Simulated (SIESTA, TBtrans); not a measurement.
## 13 atomic layers of AlP(001), P-terminated, between Fe(100) leads (partly relaxed at zero bias, lead layers held): electron transport

Aim: how much does the transmission of 13 atomic layers of AlP(001), P-terminated, between Fe(100) leads (partly relaxed at zero bias, lead layers held) hang on the level of theory, and what does each level cost? The current runs along the third cell vector; the first and last atoms are layers of the leads.

Program: SIESTA 5.4.2 and TBtrans 5.4.2. Level of theory: PBE, numerical atomic orbitals (DZP), PseudoDojo norm-conserving files converted to PSML; other levels are named step by step, in the first sound run; inputs show where later runs differ. Results are calculated unless marked as measured.

### Step 1. Starting point

The cell holds 47 atoms: 34 Fe, 7 P and 6 Al. Its edges and angles: a = 4.002 Å, b = 4.002 Å, c = 41.661 Å, α = 90.0°, β = 90.0°, γ = 90.0°. Regions: left electrode layer, 12 atoms (12 Fe); scattering region, 23 atoms (10 Fe, 7 P and 6 Al); right electrode layer, 12 atoms (12 Fe). The structure's axis is c.

### Step 2. Relaxation with the leads held

The cell was put together by a script, and a conductance hangs on how the channel binds, so the channel relaxes first, in a cell of fixed length. The input lists the atoms that are held; the electrode layers are among them, since they must match the electrode run.

RELAX.fdf

```
SystemLabel RELAX
NumberOfAtoms 47
NumberOfSpecies 3
%block ChemicalSpeciesLabel
  1 26 Fe
  2 15 P
  3 13 Al
%endblock ChemicalSpeciesLabel
LatticeConstant 1.0 Ang
%block LatticeVectors
  4.002224 0.000000 0.000000
  0.000000 4.002224 0.000000
  0.000000 0.000000 41.660825
%endblock LatticeVectors
AtomicCoordinatesFormat Ang
%block AtomicCoordinatesAndAtomicSpecies
  0.000000 0.000000 0.707500 1
  2.001112 2.001112 0.707500 1
  2.001112 0.000000 2.122500 1
  0.000000 2.001112 2.122500 1
  0.000000 0.000000 3.537500 1
  2.001112 2.001112 3.537500 1
  2.001112 0.000000 4.952500 1
  0.000000 2.001112 4.952500 1
  0.000000 0.000000 6.367500 1
  2.001112 2.001112 6.367500 1
  2.001112 0.000000 7.782500 1
  0.000000 2.001112 7.782500 1
  0.000000 0.000000 9.197500 1
  2.001112 2.001112 9.197500 1
  2.001112 0.000000 10.612500 1
  0.000000 2.001112 10.612500 1
  0.000000 0.000000 12.060412 2
  2.001112 0.000000 13.404162 3
  2.001112 2.001112 14.747912 2
  0.000000 2.001112 16.091662 3
  0.000000 0.000000 17.435412 2
  2.001112 0.000000 18.779162 3
  2.001112 2.001112 20.122912 2
  0.000000 2.001112 21.466662 3
  0.000000 0.000000 22.810412 2
  2.001112 0.000000 24.154162 3
  2.001112 2.001112 25.497912 2
  0.000000 2.001112 26.841662 3
  0.000000 0.000000 28.185412 2
  2.001112 0.000000 29.633325 1
  0.000000 2.001112 29.633325 1
  0.000000 0.000000 31.048325 1
  2.001112 2.001112 31.048325 1
  2.001112 0.000000 32.463325 1
  0.000000 2.001112 32.463325 1
  0.000000 0.000000 33.878325 1
  2.001112 2.001112 33.878325 1
  2.001112 0.000000 35.293325 1
  0.000000 2.001112 35.293325 1
  0.000000 0.000000 36.708325 1
  2.001112 2.001112 36.708325 1
  2.001112 0.000000 38.123325 1
  0.000000 2.001112 38.123325 1
  0.000000 0.000000 39.538325 1
  2.001112 2.001112 39.538325 1
  2.001112 0.000000 40.953325 1
  0.000000 2.001112 40.953325 1
%endblock AtomicCoordinatesAndAtomicSpecies
%block DM.InitSpin
  1 2.50
  2 2.50
  3 2.50
  4 2.50
  5 2.50
  6 2.50
  7 2.50
  8 2.50
  9 2.50
  10 2.50
  11 2.50
  12 2.50
  13 2.50
  14 2.50
  15 2.50
  16 2.50
  30 2.50
  31 2.50
  32 2.50
  33 2.50
  34 2.50
  35 2.50
  36 2.50
  37 2.50
  38 2.50
  39 2.50
  40 2.50
  41 2.50
  42 2.50
  43 2.50
  44 2.50
  45 2.50
  46 2.50
  47 2.50
%endblock DM.InitSpin
XC.Functional GGA
XC.Authors PBE
PAO.BasisSize DZP
PAO.EnergyShift 0.01 Ry
PAO.SplitNorm 0.15
Mesh.Cutoff 200 Ry
ElectronicTemperature 1200 K
Spin polarized
MaxSCFIterations 100
SCF.MustConverge false
SCF.DM.Tolerance 0.001
SCF.H.Tolerance 0.01 eV
SCF.Mixer.Method Pulay
SCF.Mixer.Weight 0.1
SCF.Mixer.History 8
WriteMullikenPop 1
%block kgrid.MonkhorstPack
  3 0 0 0.0
  0 3 0 0.0
  0 0 1 0.0
%endblock kgrid.MonkhorstPack
MD.TypeOfRun Broyden
MD.Steps 14
MD.MaxForceTol 0.1 eV/Ang
MD.MaxDispl 0.15 Ang
Geometry.Must.Converge false
WriteForces true
WriteMDXmol true
%block Geometry.Constraints
  atom [1 -- 12]
  atom [36 -- 47]
%endblock Geometry.Constraints
```

Launch:

```
$ OMP_NUM_THREADS=1 mpirun -n 4 siesta RELAX.fdf > relax.out
```

Output:

```text
[set-up: chosen lines alone; mixer, timer, moment and ruler lines and repeats of a warning are left out throughout]
                           *  WELCOME TO SIESTA  *
reinit: Reading from file RELAX.fdf
reinit: System Label: RELAX
Semicore shell(s) with  8 electrons included in the valence for Fe
%block PAO.Basis                 # Define Basis set
# WARNING: This information might be incomplete!
Fe                    5                    # Species label, number of l-shells
 n=3   0   1                         # n, l, Nzeta
   2.379
   1.000
 n=4   0   2                         # n, l, Nzeta
   6.575      4.796
   1.000      1.000
 n=3   1   1                         # n, l, Nzeta
   2.635
   1.000
 n=4   1   1                         # n, l, Nzeta
   6.575
   1.000
 n=3   2   2                         # n, l, Nzeta
   4.098      2.575
   1.000      1.000
P                     2                    # Species label, number of l-shells
 n=3   0   2                         # n, l, Nzeta
   4.859      3.414
   1.000      1.000
 n=3   1   2 P   1                   # n, l, Nzeta, Polarization, NzetaPol
   6.081      4.321
   1.000      1.000
Al                    2                    # Species label, number of l-shells
 n=3   0   2                         # n, l, Nzeta
   6.130      4.449
   1.000      1.000
 n=3   1   2 P   1                   # n, l, Nzeta, Polarization, NzetaPol
   7.969      5.883
   1.000      1.000
%endblock PAO.Basis
siesta: System type = bulk
initatomlists: Number of atoms, orbitals, and projectors:     47   815   846
redata: Spin configuration                          = collinear
redata: Mesh Cutoff                                 =   200.0000 Ry
redata: Max. number of SCF Iter                     =      100
Total number of electrons:   597.000000
siesta: k-grid: Number of k-points = 5
  [ 1 -- 12 ]
  [ 36 -- 47 ]
                        Begin Broyden opt. move =      0
Attempting to read DM from file... Failed...
InitMesh: MESH = 36 x 36 x 360 = 466560
InitMesh: Mesh cutoff (required, used) =   200.000   206.372 Ry
[...]
iscf     Eharris(eV)        E_KS(eV)     FreeEng(eV)     dDmax    Ef(eV) dHmax(eV)
   scf:    1  -115222.480916  -116867.690237  -116869.448921  0.792057 -2.366760176.051199
   scf:    2   393753.816367    47346.755030    47345.963640  1.040415 -8.611438**********
   scf:    3    54644.778866   -89591.737722   -89593.188985  1.264776 -3.616187**********
   scf:    4  -113695.394765  -116175.263501  -116176.879218  0.925039 -3.418461167.049756
   scf:    5  -117767.954264  -117560.497831  -117561.672260  0.444354 -3.683706 33.914597
   scf:    6  -116866.088319  -117351.115547  -117352.300185  0.179237 -3.717110120.725425
   scf:    7  -117508.868232  -117571.923723  -117573.102142  0.232500 -3.831914 35.206763
   scf:    8  -117591.334297  -117600.535168  -117601.724970  0.098800 -4.055674 28.578055
   scf:    9  -117594.757809  -117610.602915  -117611.803221  0.089832 -4.098557 19.220944
   scf:   10  -117613.211514  -117620.854376  -117622.067322  0.084269 -4.249597  8.864354
   scf:   11  -117625.459447  -117626.159613  -117627.373846  0.042525 -4.386988  9.016456
   scf:   12  -117594.706966  -117618.522151  -117619.723559  0.065635 -4.277332 20.028336
[... 119 or more further cycles, with the geometry moves between them ...]
   scf:    9  -117629.901043  -117629.725334  -117630.807953  0.002311 -4.395322  2.678152
   scf:   10  -117629.899350  -117629.846412  -117630.929948  0.002755 -4.390224  0.767598
   scf:   11  -117629.849369  -117629.856499  -117630.940005  0.001174 -4.388834  0.266708
   scf:   12  -117629.857328  -117629.857151  -117630.940694  0.000387 -4.388955  0.152221
   scf:   13  -117629.856332  -117629.856984  -117630.940584  0.000444 -4.389029  0.151119
   scf:   14  -117629.857483  -117629.857260  -117630.940832  0.000157 -4.388991  0.105456
   scf:   15  -117629.856698  -117629.857319  -117630.940862  0.000699 -4.388755  0.086284
   scf:   16  -117629.857464  -117629.857497  -117630.941043  0.000342 -4.388851  0.040639
   scf:   17  -117629.857469  -117629.857496  -117630.941045  0.000084 -4.388855  0.032724
   scf:   18  -117629.857467  -117629.857491  -117630.941054  0.000042 -4.388845  0.031120
   scf:   19  -117629.857557  -117629.857529  -117630.941070  0.000054 -4.388837  0.010374
   scf:   20  -117629.857530  -117629.857530  -117630.941072  0.000068 -4.388828  0.006066
SCF Convergence by DM+H criterion
max |DM_out - DM_in|         :     0.0000684837
max |H_out - H_in|      (eV) :     0.0060657620
SCF cycle converged after 20 iterations
[...]
siesta: E_KS(eV) =          -117629.8575
[...]
Max    0.107897    constrained
[...]
[... cut ...]
[...]
siesta: Final energy (eV):
siesta:  Band Struct. =  -20206.129298
siesta:       Kinetic =   53935.170378
siesta:       Hartree =  807908.297318
siesta:         Edftu =       0.000000
siesta:       Eso     =       0.000000
siesta:    Ext. field =       0.000000
siesta:         Exch. =  -16067.928821
siesta:         Corr. =    -957.523700
siesta:     Bulk bias =       0.000000
siesta:   Exch.-corr. =  -17025.452521
siesta:  Ion-electron =-1672832.858709
siesta:       Ion-ion =  710384.986003
siesta:       Ekinion =       0.000000
siesta: D3 dispersion =       0.000000
siesta:         Total = -117629.857530
siesta:         Fermi =      -4.388828
[...]
WARNING: BASIS_ENTHALPY and BASIS_HARRIS_ENTHALPY files are deprecated. They will be removed in future releases.
[...]
Job completed
Job completed
```

It took 63 min on 4 MPI ranks of Arm Neoverse V2, shared host; peak memory 1.3 GiB.

Step by step:

```
step  energy less that of the first step (eV)
   1                                   0.0000
   3                                  -0.4440
   4                                  -0.4642
   6                                  -0.6005
   7                                  -0.6097
   9                                  -0.6171
  10                                  -0.6361
  12                                  -0.6593
  13                                  -0.6606
  15                                  -0.6608
```

The atoms that moved most (Å):

```
atom     dx     dy      dz  length
 P17  0.000  0.000  -0.305   0.305
 P29  0.000  0.000   0.297   0.297
Al18  0.000  0.000  -0.113   0.113
Al28  0.000  0.000   0.109   0.109
Fe31  0.000  0.000  -0.094   0.094
 P19  0.000  0.000  -0.091   0.091
 P27  0.000  0.000   0.089   0.089
Fe15  0.000  0.000   0.074   0.074
```

This step gave:

| Quantity | Value |
| --- | --- |
| free energy | -117630.9411 eV |
| Fermi energy | -4.389 eV |
| orbitals | 815 |
| largest force component on a free atom | 0.1079 eV/Å |
| geometry steps | 15 |

Mulliken moment by element, in μB:

```
element  atoms   mean  spread (r.m.s.)  least  largest
     Fe     34   2.24             0.12   1.78     2.40
      P      7  -0.03             0.04  -0.09     0.00
     Al      6  -0.02             0.02  -0.04     0.00
```

The atoms farthest from the mean of their element:

```
atom        x, y, z (Å)  Mulliken moment (μB)
Fe31  0.00, 2.00, 29.54                  1.78
Fe15  2.00, 0.00, 10.69                  1.83
Fe13   0.00, 0.00, 9.23                  2.40
Fe34  2.00, 0.00, 32.42                  2.39
Fe32  0.00, 0.00, 31.00                  2.39
Fe14   2.00, 2.00, 9.24                  2.38
Fe33  2.00, 2.00, 30.98                  2.36
Fe12   0.00, 2.00, 7.78                  2.36
```

The relaxation ended short of its force limit, so this structure is only partly relaxed.

The path lists 10 of the run's 15 geometries, picked evenly, with step numbers rebuilt afterwards that can be off by one.

### Step 3. Bulk run of the lead

This step: PBE, numerical atomic orbitals (DZP), PseudoDojo norm-conserving files converted to PSML; periodic bulk run (SIESTA 5.4.2).

System of this step: principal layer of the lead. The cell holds 12 atoms: 12 Fe. Its edges and angles: a = 4.002 Å, b = 4.002 Å, c = 8.490 Å, α = 90.0°, β = 90.0°, γ = 90.0°. The structure's axis is c.

The half-infinite leads enter through self-energies, which come from the Hamiltonian of one bulk principal layer. This run also gives the lead's Fermi level, to which the junction is matched.

ELEC.fdf

```
SystemLabel ELEC
NumberOfAtoms 12
NumberOfSpecies 3
%block ChemicalSpeciesLabel
  1 26 Fe
  2 15 P
  3 13 Al
%endblock ChemicalSpeciesLabel
LatticeConstant 1.0 Ang
%block LatticeVectors
  4.002224 0.000000 0.000000
  0.000000 4.002224 0.000000
  0.000000 0.000000 8.490000
%endblock LatticeVectors
AtomicCoordinatesFormat Ang
%block AtomicCoordinatesAndAtomicSpecies
  0.000000 0.000000 0.707500 1
  2.001112 2.001112 0.707500 1
  2.001112 0.000000 2.122500 1
  0.000000 2.001112 2.122500 1
  0.000000 0.000000 3.537500 1
  2.001112 2.001112 3.537500 1
  2.001112 0.000000 4.952500 1
  0.000000 2.001112 4.952500 1
  0.000000 0.000000 6.367500 1
  2.001112 2.001112 6.367500 1
  2.001112 0.000000 7.782500 1
  0.000000 2.001112 7.782500 1
%endblock AtomicCoordinatesAndAtomicSpecies
%block DM.InitSpin
  1 2.50
  2 2.50
  3 2.50
  4 2.50
  5 2.50
  6 2.50
  7 2.50
  8 2.50
  9 2.50
  10 2.50
  11 2.50
  12 2.50
%endblock DM.InitSpin
XC.Functional GGA
XC.Authors PBE
PAO.BasisSize DZP
PAO.EnergyShift 0.01 Ry
PAO.SplitNorm 0.15
Mesh.Cutoff 300 Ry
ElectronicTemperature 300 K
Spin polarized
MaxSCFIterations 200
SCF.MustConverge true
SCF.DM.Tolerance 0.0001
SCF.H.Tolerance 0.001 eV
SCF.Mixer.Method Pulay
SCF.Mixer.Weight 0.05
SCF.Mixer.History 10
WriteMullikenPop 1
%block kgrid.MonkhorstPack
  6 0 0 0.0
  0 6 0 0.0
  0 0 12 0.0
%endblock kgrid.MonkhorstPack
Diag.ParallelOverK true
TS.HS.Save true
TS.DE.Save true
```

Launch:

```
$ OMP_NUM_THREADS=1 mpirun -n 4 siesta ELEC.fdf > periodic.lead.out
```

Output:

```text
[set-up: chosen lines alone; mixer, timer, moment and ruler lines and repeats of a warning are left out throughout]
                           *  WELCOME TO SIESTA  *
reinit: Reading from file ELEC.fdf
reinit: System Label: ELEC
Semicore shell(s) with  8 electrons included in the valence for Fe
%block PAO.Basis                 # Define Basis set
# WARNING: This information might be incomplete!
Fe                    5                    # Species label, number of l-shells
 n=3   0   1                         # n, l, Nzeta
   2.379
   1.000
 n=4   0   2                         # n, l, Nzeta
   6.575      4.796
   1.000      1.000
 n=3   1   1                         # n, l, Nzeta
   2.635
   1.000
 n=4   1   1                         # n, l, Nzeta
   6.575
   1.000
 n=3   2   2                         # n, l, Nzeta
   4.098      2.575
   1.000      1.000
P                     2                    # Species label, number of l-shells
 n=3   0   2                         # n, l, Nzeta
   4.859      3.414
   1.000      1.000
 n=3   1   2 P   1                   # n, l, Nzeta, Polarization, NzetaPol
   6.081      4.321
   1.000      1.000
Al                    2                    # Species label, number of l-shells
 n=3   0   2                         # n, l, Nzeta
   6.130      4.449
   1.000      1.000
 n=3   1   2 P   1                   # n, l, Nzeta, Polarization, NzetaPol
   7.969      5.883
   1.000      1.000
%endblock PAO.Basis
siesta: System type = bulk
initatomlists: Number of atoms, orbitals, and projectors:     12   228   216
redata: Spin configuration                          = collinear
redata: Mesh Cutoff                                 =   300.0000 Ry
redata: Max. number of SCF Iter                     =      200
Total number of electrons:   192.000000
siesta: k-grid: Number of k-points = 240
Attempting to read DM from file... Failed...
InitMesh: MESH = 48 x 48 x 90 = 207360
InitMesh: Mesh cutoff (required, used) =   300.000   310.579 Ry
[...]
iscf     Eharris(eV)        E_KS(eV)     FreeEng(eV)     dDmax    Ef(eV) dHmax(eV)
   scf:    1   -40762.544081   -40880.024378   -40880.044632  0.476483 -2.216763 11.382260
   scf:    2   -40898.019531   -40889.247232   -40889.270209  0.043754 -2.578233  9.795123
   scf:    3   -40921.510044   -40915.604597   -40915.634112  0.238028 -4.828814  0.719027
   scf:    4   -40915.301884   -40915.642905   -40915.673283  0.023553 -4.565821  0.839085
   scf:    5   -40916.151918   -40915.890375   -40915.919462  0.038022 -4.657958  0.258410
   scf:    6   -40915.930461   -40915.914715   -40915.943966  0.004598 -4.704179  0.086423
   scf:    7   -40915.912724   -40915.917021   -40915.946484  0.008987 -4.748558  0.094943
   scf:    8   -40915.920448   -40915.919675   -40915.948928  0.001899 -4.727437  0.006093
   scf:    9   -40915.919744   -40915.919717   -40915.948949  0.000374 -4.728398  0.003354
   scf:   10   -40915.919711   -40915.919714   -40915.948948  0.000023 -4.728473  0.003535
   scf:   11   -40915.919717   -40915.919715   -40915.948949  0.000012 -4.728468  0.003492
   scf:   12   -40915.919753   -40915.919735   -40915.948951  0.000126 -4.727093  0.000810
mix: Pulay -- inversion failed, > SVD [rank/size] 7 / 9
   scf:   13   -40915.919733   -40915.919734   -40915.948951  0.000009 -4.727110  0.000733
SCF Convergence by DM+H criterion
max |DM_out - DM_in|         :     0.0000090428
max |H_out - H_in|      (eV) :     0.0007326963
SCF cycle converged after 13 iterations
[...]
siesta: E_KS(eV) =           -40915.9197
[...]
Max    0.000000    constrained
[...]
siesta: Final energy (eV):
siesta:  Band Struct. =   -6998.887456
siesta:       Kinetic =   18810.430183
siesta:       Hartree =    9997.167216
siesta:         Edftu =       0.000000
siesta:       Eso     =       0.000000
siesta:    Ext. field =       0.000000
siesta:         Exch. =   -5493.551747
siesta:         Corr. =    -315.207046
siesta:     Bulk bias =       0.000000
siesta:   Exch.-corr. =   -5808.758793
siesta:  Ion-electron =  -39971.668689
siesta:       Ion-ion =  -23943.089651
siesta:       Ekinion =       0.000000
siesta: D3 dispersion =       0.000000
siesta:         Total =  -40915.919734
siesta:         Fermi =      -4.727110
[...]
WARNING: BASIS_ENTHALPY and BASIS_HARRIS_ENTHALPY files are deprecated. They will be removed in future releases.
[...]
Mulliken Atomic Populations:
Atom #   charge [q] valence [e]      Sz [e]  Species
     1     0.000000   16.000000    2.223468  Fe
     2     0.000000   16.000000    2.223468  Fe
     3     0.000000   16.000000    2.223468  Fe
     4    -0.000000   16.000000    2.223468  Fe
     5     0.000000   16.000000    2.223468  Fe
     6    -0.000000   16.000000    2.223468  Fe
     7     0.000000   16.000000    2.223468  Fe
     8    -0.000000   16.000000    2.223468  Fe
     9     0.000000   16.000000    2.223468  Fe
    10    -0.000000   16.000000    2.223468  Fe
    11    -0.000000   16.000000    2.223468  Fe
    12    -0.000000   16.000000    2.223468  Fe
-------------------------------------------
 Total    -0.000000               26.681613
[...]
Job completed
Job completed
```

Elapsed: 81 s, on 4 MPI ranks; peak memory 0.94 GiB.

Numbers from this step:

```yaml
free_energy: -40915.9490 eV
fermi_energy: -4.727 eV
orbitals: 228
largest_coupling_past_the_next_principal_layer: 0 eV
```

Mulliken moment by atom:

| atom | Mulliken moment (μB) |
| --- | --- |
| Fe1 | 2.22 |
| Fe2 | 2.22 |
| Fe3 | 2.22 |
| Fe4 | 2.22 |
| Fe5 | 2.22 |
| Fe6 | 2.22 |
| Fe7 | 2.22 |
| Fe8 | 2.22 |
| Fe9 | 2.22 |
| Fe10 | 2.22 |
| Fe11 | 2.22 |
| Fe12 | 2.22 |

SIESTA lists orbital radii in bohr. The longest on the lead's atoms, 6.58 bohr, is 3.48 Å, so two such orbitals overlap up to 6.96 Å; the nearest atoms of layers two apart are 10.11 Å apart. The projectors of the pseudopotentials let the Hamiltonian reach a little farther than the overlap.

The open system couples each principal layer to its neighbours alone. The stored Hamiltonian has no element past the next layer.

(Continued in part 2 of 4.)

[Logs are printed without paths, hosts, clocks, repeated set-up lines and the standing remarks that a program may print on its own settings, such as how far it seeks lower states.]

[Hosts, paths, dates, database ids (printed as entryN), source tags and the programs' standing remarks are cut or masked in the printed files.]

[The hand estimate by Mott's formula is printed only where it lies within 25 % of the full integral.]
